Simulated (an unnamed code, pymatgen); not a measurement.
## Powder patterns of Ca3CdO with pymatgen

Wanted: positions, intensities and indices of the lines of Ca3CdO. The structure is made up (other elements in a known structure type) and was relaxed with DFT (PBE) in that symmetry; it need not be stable.

Library: pymatgen 2026.9.24; kinematic powder X-ray diffraction, neutral independent atoms without anomalous dispersion, Lorentz-polarisation factor of an unpolarised beam without monochromator.

## Run 1: Cu Kα (mean) X-rays, λ = 1.54184 Å

Contents of sample.cif:

```cif
data_sample
_cell_length_a 4.90306
_cell_length_b 4.90306
_cell_length_c 4.90306
_cell_angle_alpha 90.0000
_cell_angle_beta 90.0000
_cell_angle_gamma 90.0000
_space_group_name_H-M_alt 'Pm-3m'
_space_group_IT_number 221
loop_
_space_group_symop_operation_xyz
  'x,y,z'
  '-x,-y,-z'
  '-y,x,z'
  'y,-x,-z'
  '-x,-y,z'
  'x,y,-z'
  'y,-x,z'
  '-y,x,-z'
  'x,-y,-z'
  '-x,y,z'
  '-y,-x,-z'
  'y,x,z'
  '-x,y,-z'
  'x,-y,z'
  'y,x,-z'
  '-y,-x,z'
  'z,x,y'
  '-z,-x,-y'
  'z,-y,x'
  '-z,y,-x'
  'z,-x,-y'
  '-z,x,y'
  'z,y,-x'
  '-z,-y,x'
  '-z,x,-y'
  'z,-x,y'
  '-z,-y,-x'
  'z,y,x'
  '-z,-x,y'
  'z,x,-y'
  '-z,y,x'
  'z,-y,-x'
  'y,z,x'
  '-y,-z,-x'
  'x,z,-y'
  '-x,-z,y'
  '-y,z,-x'
  'y,-z,x'
  '-x,z,y'
  'x,-z,-y'
  '-y,-z,x'
  'y,z,-x'
  '-x,-z,-y'
  'x,z,y'
  'y,-z,-x'
  '-y,z,x'
  'x,-z,y'
  '-x,z,-y'
loop_
_atom_site_label
_atom_site_type_symbol
_atom_site_fract_x
_atom_site_fract_y
_atom_site_fract_z
_atom_site_occupancy
  Cd1 Cd 0.000000 0.000000 0.000000 1
  Ca1 Ca 0.500000 0.500000 0.000000 1
  O1 O 0.500000 0.500000 0.500000 1
```

Contents of run.py:

```python
from pymatgen.analysis.diffraction.xrd import XRDCalculator
from pymatgen.core import Structure

s = Structure.from_file("sample.cif")
print(s.composition.formula, "|", len(s), "sites | density %.3f g/cm^3" % s.density)
calc = XRDCalculator(wavelength="CuKa")
pat = calc.get_pattern(s, two_theta_range=(5, 95))
from math import pi
print("  2theta        Q        d        I  hkl")
for tt, d, i, hkls in zip(pat.x, pat.d_hkls, pat.y, pat.hkls):
    if i >= 0.1:
        print(f"{tt:8.3f} {2 * pi / d:8.4f} {d:8.4f} {i:8.2f}  " + " ".join("(" + " ".join(map(str, h["hkl"])) + ")x%d" % h["multiplicity"] for h in hkls))
```

```console
$ python run.py
```

```text
Ca3 Cd1 O1 | 5 sites | density 3.503 g/cm^3
  2theta        Q        d        I  hkl
  18.093   1.2815   4.9031    15.74  (1 0 0)x6
  25.695   1.8123   3.4670    40.30  (1 1 0)x12
  31.606   2.2196   2.8308   100.00  (1 1 1)x8
  36.657   2.5630   2.4515    65.21  (2 0 0)x6
  41.168   2.8655   2.1927     9.30  (2 1 0)x24
  45.305   3.1390   2.0017    16.82  (2 1 1)x24
  52.811   3.6246   1.7335    41.78  (2 2 0)x12
  56.289   3.8444   1.6344     4.92  (3 0 0)x6 (2 2 1)x24
  59.632   4.0524   1.5505     7.00  (3 1 0)x24
  62.863   4.2502   1.4783    37.54  (3 1 1)x24
  66.004   4.4392   1.4154    13.39  (2 2 2)x8
  69.070   4.6205   1.3599     2.22  (3 2 0)x24
  72.074   4.7949   1.3104     7.74  (3 2 1)x48
  77.942   5.1259   1.2258     6.02  (4 0 0)x6
  80.825   5.2837   1.1892     3.04  (3 2 2)x24 (4 1 0)x24
  83.684   5.4369   1.1557     3.92  (3 3 0)x12 (4 1 1)x24
  86.528   5.5859   1.1248    15.10  (3 3 1)x24
  89.363   5.7310   1.0964    17.20  (4 2 0)x24
  92.196   5.8725   1.0699     2.43  (4 2 1)x48
```

Time and hardware: 1 s on 4 threads of AMD EPYC 9R14 (Zen 4) (shared host), peak memory 0.17 GiB.

19 lines are printed; the strongest is 111 at 31.61° (d = 2.831 Å).

**Reading.** The cell of run 1 is cubic, Pm-3m. In the true structure no condition holds for general hkl: the lattice is primitive. The space group sets no further condition on zones or rows. Absences alone leave P23, Pm-3, P432, P-43m and Pm-3m; intensities must choose among them.

[Logs are printed without paths, hosts, clocks, repeated set-up lines and the standing remarks that a program may print on its own settings, such as how far it seeks lower states.]

[A formula made up here can match a known compound.]
